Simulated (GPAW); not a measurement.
# Ga3Fe5 (bcc Fe10Ga6): moments or none

Wanted: the moments of Ga3Fe5 (bcc Fe10Ga6) and the energy gained by spin polarisation.

Program: GPAW 26.7.0. Level of theory: PBE; plane waves with GPAW's PAW setups, scalar-relativistic. Results are calculated unless marked as measured.

### 1. Set-up

It takes space group Im-3m (No. 229, cubic). The conventional cell has a = 5.982 Å, b = 5.982 Å, c = 5.982 Å, α = 90.00°, β = 90.00°, γ = 90.00°. Ga has 8 Fe at 2.59 Å nearest. Nearest to Fe lie 6 Ga at 2.59 Å and 2 Fe at 2.59 Å. Nearest to Fe lie 8 Fe at 2.59 Å. ordered model alloy on an ideal lattice, lattice constant by linear interpolation, atoms not relaxed. Farther neighbours are not listed.

The cell is a made-up one and need not be a known phase.

### 2. Order 1, typed as ferro ++++++++++

Parallel moments need no larger cell; this start tests for a ferromagnetic state only.

order1.py

```python
import json
import numpy as np
from ase import Atoms
from ase.parallel import paropen, parprint
from gpaw import GPAW

atoms = Atoms(['Ga', 'Fe', 'Ga', 'Fe', 'Ga', 'Fe', 'Fe', 'Fe', 'Fe', 'Fe', 'Ga', 'Fe', 'Ga', 'Fe', 'Ga', 'Fe'],
    cell=[[5.9825, 0.0, 0.0],
         [0.0, 5.9825, 0.0],
         [0.0, 0.0, 5.9825]],
    scaled_positions=[[0.0, 0.0, 0.0],
         [0.25, 0.25, 0.25],
         [0.0, 0.0, 0.5],
         [0.25, 0.25, 0.75],
         [0.0, 0.5, 0.0],
         [0.25, 0.75, 0.25],
         [0.0, 0.5, 0.5],
         [0.25, 0.75, 0.75],
         [0.5, 0.0, 0.0],
         [0.75, 0.25, 0.25],
         [0.5, 0.0, 0.5],
         [0.75, 0.25, 0.75],
         [0.5, 0.5, 0.0],
         [0.75, 0.75, 0.25],
         [0.5, 0.5, 0.5],
         [0.75, 0.75, 0.75]],
    pbc=True,
    magmoms=[0.0, 2.4, 0.0, 2.4, 0.0, 2.4, 2.4, 2.4, 2.4, 2.4, 0.0, 2.4, 0.0, 2.4, 0.0, 2.4])
atoms.calc = GPAW(mode={'name': 'pw', 'ecut': 450},
    xc='PBE',
    kpts={'size': (7, 7, 7), 'gamma': True},
    occupations={'name': 'fermi-dirac', 'width': 0.05},
    convergence={'density': 1e-05, 'energy': 1e-05},
    maxiter=200,
    mixer={'name': 'pulay', 'beta': 0.04, 'nmaxold': 8, 'weight': 100},
    symmetry={'tolerance': 1e-4},
    txt='order1.txt')
e = atoms.get_potential_energy(force_consistent=True)
res = {'free_energy': e, 'energy_sigma0': atoms.get_potential_energy(), 'fermi_energy': atoms.calc.get_fermi_level()}
res['moments'] = atoms.get_magnetic_moments().tolist()
res['total'] = atoms.get_magnetic_moment()
parprint('site moments (muB):', np.round(res['moments'], 3))
parprint(f"total moment: {res['total']:.3f} muB")
parprint(f'free energy: {e:.6f} eV')
atoms.calc.write('order1.gpw')
with paropen('results.json', 'w') as f:
    json.dump(res, f)
```

On the command line:

```console
$ OMP_NUM_THREADS=1 mpirun -n 4 gpaw python order1.py > order1.log
```

Numbers of over 12 decimals in the logs are rounded to 6 here.

Log:

```text
site moments (muB): [-0.087  2.194 -0.087  2.194 -0.087  2.194  2.502  2.194  2.502  2.194
 -0.087  2.194 -0.087  2.194 -0.087  2.194]
total moment: 21.982 muB
free energy: -107.823116 eV

--- order1.txt ---
Input parameters:
  mode=PW(ecut=450),
  convergence={'density': 1e-05, 'energy': 1e-05},
  kpts=MonkhorstPack(size=(7, 7, 7), gamma=True),
  maxiter=200,
  mixer=Pulay(name='pulay', nmaxold=8, beta=0.04, weight=100, sigma=0.015, g_ss=None),
  occupations=Occupations(name='fermi-dirac', width=0.05),
  symmetry=Symmetry(tolerance=0.0001),
  xc=XC(name='PBE')

Diagonalizing LCAO Hamiltonian
Converting LCAO to pw mode
     .--------------.
    /|              |
   / |              |
  /  |  Fe     Fe   |
 *   |              |
 | Fe|Fe   GaFe     |
 |   |  Fe     Fe   |
 Ga  .---Ga---------.
 |  / Fe     Fe    /
 | /a      Ga     /
 |/              /
 Ga------Fe-----*

Atoms  # Å, Bohr magnetons
|    | symbol |        x |        y |        z |    initial magnetic moments |
|----|--------|----------|----------|----------|-----------------------------|
|  0 |     Ga | 0.000000 | 0.000000 | 0.000000 | ( 0.0000,  0.0000,  0.0000) |
|  1 |     Fe | 1.495625 | 1.495625 | 1.495625 | ( 0.0000,  0.0000,  2.4000) |
|  2 |     Ga | 0.000000 | 0.000000 | 2.991250 | ( 0.0000,  0.0000,  0.0000) |
|  3 |     Fe | 1.495625 | 1.495625 | 4.486875 | ( 0.0000,  0.0000,  2.4000) |
|  4 |     Ga | 0.000000 | 2.991250 | 0.000000 | ( 0.0000,  0.0000,  0.0000) |
|  5 |     Fe | 1.495625 | 4.486875 | 1.495625 | ( 0.0000,  0.0000,  2.4000) |
|  6 |     Fe | 0.000000 | 2.991250 | 2.991250 | ( 0.0000,  0.0000,  2.4000) |
|  7 |     Fe | 1.495625 | 4.486875 | 4.486875 | ( 0.0000,  0.0000,  2.4000) |
|  8 |     Fe | 2.991250 | 0.000000 | 0.000000 | ( 0.0000,  0.0000,  2.4000) |
|  9 |     Fe | 4.486875 | 1.495625 | 1.495625 | ( 0.0000,  0.0000,  2.4000) |
| 10 |     Ga | 2.991250 | 0.000000 | 2.991250 | ( 0.0000,  0.0000,  0.0000) |
| 11 |     Fe | 4.486875 | 1.495625 | 4.486875 | ( 0.0000,  0.0000,  2.4000) |
| 12 |     Ga | 2.991250 | 2.991250 | 0.000000 | ( 0.0000,  0.0000,  0.0000) |
| 13 |     Fe | 4.486875 | 4.486875 | 1.495625 | ( 0.0000,  0.0000,  2.4000) |
| 14 |     Ga | 2.991250 | 2.991250 | 2.991250 | ( 0.0000,  0.0000,  0.0000) |
| 15 |     Fe | 4.486875 | 4.486875 | 4.486875 | ( 0.0000,  0.0000,  2.4000) |

Unit cell  # Å
| periodic |        x |        y |        z |  lengths |    angles |
|----------|----------|----------|----------|----------|-----------|
|      yes | 5.982500 | 0.000000 | 0.000000 | 5.982500 | 90.000000 |
|      yes | 0.000000 | 5.982500 | 0.000000 | 5.982500 | 90.000000 |
|      yes | 0.000000 | 0.000000 | 5.982500 | 5.982500 | 90.000000 |

Number of symmetries: 16

BZ-sampling:
  Number of BZ points: 343
  Number of IBZ points: 40

  Monkhorst-Pack size: [7, 7, 7]
  Monkhorst-Pack shift: [0, 0, 0]

K-points  # in reciprocal-cell coordinates
|     |                                coordinates |     weight |
|-----|--------------------------------------------|------------|
|   0 | (  0.00000000,   0.00000000,   0.00000000) | 0.00291545 |
|   1 | (  0.00000000,   0.14285714,   0.00000000) | 0.01166181 |
|   2 | (  0.00000000,   0.14285714,   0.14285714) | 0.01166181 |
|   3 | (  0.00000000,   0.28571429,   0.00000000) | 0.01166181 |
|   4 | (  0.00000000,   0.28571429,   0.14285714) | 0.02332362 |
|   5 | (  0.00000000,   0.28571429,   0.28571429) | 0.01166181 |
|   6 | (  0.00000000,   0.42857143,   0.00000000) | 0.01166181 |
|   7 | (  0.00000000,   0.42857143,   0.14285714) | 0.02332362 |
|   8 | (  0.00000000,   0.42857143,   0.28571429) | 0.02332362 |
|   9 | (  0.00000000,   0.42857143,   0.42857143) | 0.01166181 |
| ... |                                            |            |
|  39 | (  0.42857143,   0.42857143,   0.42857143) | 0.02332362 |

Plane wave coefficients: 4697
Cutoff: 450.000000 eV

Spin-components: 2 (collinear spins)
Bands:           78
Projectors:      90
Spin-degeneracy: 1
Datatype:        complex128

Parallelization:
  kpt:    4
  domain: 1
  band:   1

Density:
  Valence electrons: 98.0
  Components: 2
  Grid points: [30 30 30]
  Charge: 0.0  # |e|

Potential:
  Grid points: [30 30 30]

species:
  Ga:
    name:    Gallium
    Z:       31.0
    valence: 3
    core:    28
    charge:  0.0  # [|e|]
    compensation charges:
      type: gauss
      rc: 0.37  # [Å]
      lmax: 2
    cutoffs:
      filter: 2.06  # [Å]
      core: 4.17  # [Å]
    projectors
    | kind |    occ | energy [eV] | rcut [Å] |
    |------|--------|-------------|----------|
    |   4s |  2.000 |      -8.945 |    1.164 |
    |   4p |  1.000 |      -2.580 |    1.164 |
    |    s |        |      18.266 |    1.164 |
    |    p |        |      24.631 |    1.164 |
    |    d |        |       0.000 |    1.164 |

    Using partial waves for Ga as LCAO basis

  Fe:
    name:    Iron
    Z:       26.0
    valence: 8
    core:    18
    charge:  0.0  # [|e|]
    compensation charges:
      type: gauss
      rc: 0.33  # [Å]
      lmax: 2
    cutoffs:
      filter: 2.06  # [Å]
      core: 2.67  # [Å]
    projectors
    | kind |    occ | energy [eV] | rcut [Å] |
    |------|--------|-------------|----------|
    |   4s |  2.000 |      -5.291 |    1.164 |
    |   4p |  0.000 |      -1.326 |    1.058 |
    |   3d |  6.000 |      -7.505 |    1.058 |
    |    s |        |      21.920 |    1.164 |
    |    p |        |      25.885 |    1.058 |
    |    d |        |      19.706 |    1.058 |

    Using partial waves for Fe as LCAO basis

Reference energy: -663502.575173  # eV

eigensolver:
  PPCG
  Converge bands: occupied
  niter=2

density mixing:
  Pulay-Mixer
  Linear mixing parameters: 0.04
  Old densities: 8
  Fourier metric: weight=100, sigma=0.015

occupation numbers:
  Fermi-Dirac:
    width: 0.0500  # eV

poisson solver:
  ecut: 3600.000000  # eV

xc functional:
  name: PBE with 2 nearest neighbor stencil

convergence criteria:
- Maximum integral of absolute [dens]ity change: 1e-05 electrons / valence electron
- Maximum [total energy] change in last 3 cyles: 1e-05 eV / valence electron
- Maximum integral of absolute [eigenst]ate change: 4e-08 eV^2 / valence electron
maximum number of iterations: 200

SCF iterations
|iter     |      energy | eigst |  dens |  magmom |
|---------|-------------|-------|-------|---------|
|iter:   1|       0s | -108.222318 | +0.30 |       | +24.0581|
|iter:   2|      11s | -107.951329 | -1.18 | -0.99 | +23.9446|
|iter:   3|      21s | -107.411745 | -1.67 | -1.06 | +23.6345|
|iter:   4|      30s | -107.379877 | -1.61 | -1.16 | +23.2081|
|iter:   5|      40s | -107.595267 | -1.64 | -1.23 | +22.7252|
|iter:   6|      50s | -107.594763 | -3.19 | -1.37 | +22.7206|
|iter:   7|      60s | -107.566759 | -3.55 | -1.37 | +22.6838|
|iter:   8|      70s | -108.005164 | -2.11 | -1.39 | +22.5440|
|iter:   9|      81s | -108.738857 | -1.44 | -1.28 | +21.9442|
|iter:  10|      91s | -107.680478 | -1.39 | -0.98 | +22.1782|
[... 18 iterations left out ...]
|iter:  29|     275s | -107.752957c| -8.00c| -4.58 | +21.9822|
|iter:  30|     280s | -107.752959c| -8.14c| -4.55 | +21.9832|
|iter:  31|     285s | -107.752959c| -8.41c| -4.58 | +21.9833|
|iter:  32|     290s | -107.752959c| -8.53c| -4.59 | +21.9829|
|iter:  33|     295s | -107.752960c| -8.82c| -4.68 | +21.9831|
|iter:  34|     300s | -107.752960c| -9.04c| -4.71 | +21.9831|
|iter:  35|     305s | -107.752960c| -8.85c| -4.75 | +21.9828|
|iter:  36|     309s | -107.752961c| -9.23c| -4.84 | +21.9828|
|iter:  37|     315s | -107.752961c| -8.89c| -4.87 | +21.9824|
|iter:  38|     319s | -107.752961c| -8.78c| -5.02c| +21.9820|

Converged in 38 steps
Energy contributions relative to reference atoms: (reference = -663502.575173)

Energy contributions:
  Kinetic:         155.697677
  Coulomb:        -125.153571
  Zero:              1.439753
  External:          0.000000
  Xc:             -139.666664
  Entropy:          -0.140311
  Spinorbit:         0.000000
  ----------------------------
  Free energy:    -107.823116
  Extrapolated:   -107.752961

dipole moment: (-60.314148, -60.314148, -60.314148)  # |e|*Ang

Total magnetic moment: (0.000000, 0.000000, 21.982007)

Local magnetic moments
|        x |        y |         z |
|----------|----------|-----------|
| 0.000000 | 0.000000 | -0.086920 |  # Ga   0
| 0.000000 | 0.000000 |  2.194467 |  # Fe   1
| 0.000000 | 0.000000 | -0.086920 |  # Ga   2
| 0.000000 | 0.000000 |  2.194467 |  # Fe   3
| 0.000000 | 0.000000 | -0.086920 |  # Ga   4
| 0.000000 | 0.000000 |  2.194467 |  # Fe   5
| 0.000000 | 0.000000 |  2.501870 |  # Fe   6
| 0.000000 | 0.000000 |  2.194467 |  # Fe   7
| 0.000000 | 0.000000 |  2.501870 |  # Fe   8
| 0.000000 | 0.000000 |  2.194467 |  # Fe   9
| 0.000000 | 0.000000 | -0.086920 |  # Ga  10
| 0.000000 | 0.000000 |  2.194467 |  # Fe  11
| 0.000000 | 0.000000 | -0.086920 |  # Ga  12
| 0.000000 | 0.000000 |  2.194467 |  # Fe  13
| 0.000000 | 0.000000 | -0.086920 |  # Ga  14
| 0.000000 | 0.000000 |  2.194467 |  # Fe  15

Fermi level: 8.921
Eigenvalues  # (at kpt = [0.000, 0.000, 0.000])
| band index |      eig [eV] | occ [0-1] |      eig [eV] | occ [0-1] |
|------------|---------------|-----------|---------------|-----------|
|          0 |        -1.745 |     1.000 |        -1.748 |     1.000 |
|        ... |               |           |               |           |
|         43 |         7.239 |     1.000 |         9.604 |     0.000 |
|         44 |         7.312 |     1.000 |         9.604 |     0.000 |
|         45 |         7.312 |     1.000 |         9.604 |     0.000 |
|         46 |         7.322 |     1.000 |         9.673 |     0.000 |
|         47 |         7.322 |     1.000 |         9.673 |     0.000 |
|         48 |         7.322 |     1.000 |         9.685 |     0.000 |
|         49 |         7.333 |     1.000 |         9.685 |     0.000 |
|         50 |         7.333 |     1.000 |        10.171 |     0.000 |
|         51 |         7.622 |     1.000 |        10.171 |     0.000 |
|         52 |         7.860 |     1.000 |        10.171 |     0.000 |
|         53 |         7.860 |     1.000 |        10.227 |     0.000 |
|         54 |         7.860 |     1.000 |        10.227 |     0.000 |
|         55 |         7.890 |     1.000 |        10.363 |     0.000 |
|         56 |         7.890 |     1.000 |        10.363 |     0.000 |
|         57 |         8.344 |     1.000 |        10.449 |     0.000 |
|         58 |         8.344 |     1.000 |        10.449 |     0.000 |
|        ... |               |           |               |           |
|         77 |        14.518 |     0.000 |        14.651 |     0.000 |

No gap
No difference between direct/indirect transitions
```

Elapsed: 5.7 min, on 4 MPI ranks of Intel Xeon Platinum 8488C (Sapphire Rapids), shared host; peak memory 1.5 GiB.

Spin moment in the augmentation sphere by atom:

```tsv
atom	spin moment in the augmentation sphere (μB)
Ga1	-0.09
Fe2	2.19
Ga3	-0.09
Fe4	2.19
Ga5	-0.09
Fe6	2.19
Fe7	2.50
Fe8	2.19
Fe9	2.50
Fe10	2.19
Ga11	-0.09
Fe12	2.19
Ga13	-0.09
Fe14	2.19
Ga15	-0.09
Fe16	2.19
```

Read from the output:

```yaml
magnetization: 21.98 μB
final_state: ferromagnetic
```

After 38 cycles the largest moment stands at 2.50 μB.

[end of part 1 of 2]

[Logs and program files are shortened in this print: banners, set-up blocks, solver, clock and traceback lines can be left out without a mark of their own.]

[Logs are printed without paths, hosts, clocks, repeated set-up lines and the standing remarks that a program may print on its own settings, such as how far it seeks lower states.]

[Hosts, paths, dates, database ids (printed as entryN), source tags and the programs' standing remarks are cut or masked in the printed files.]

[Where a cell is said to come from a database of computed structures, the database is the Materials Project.]
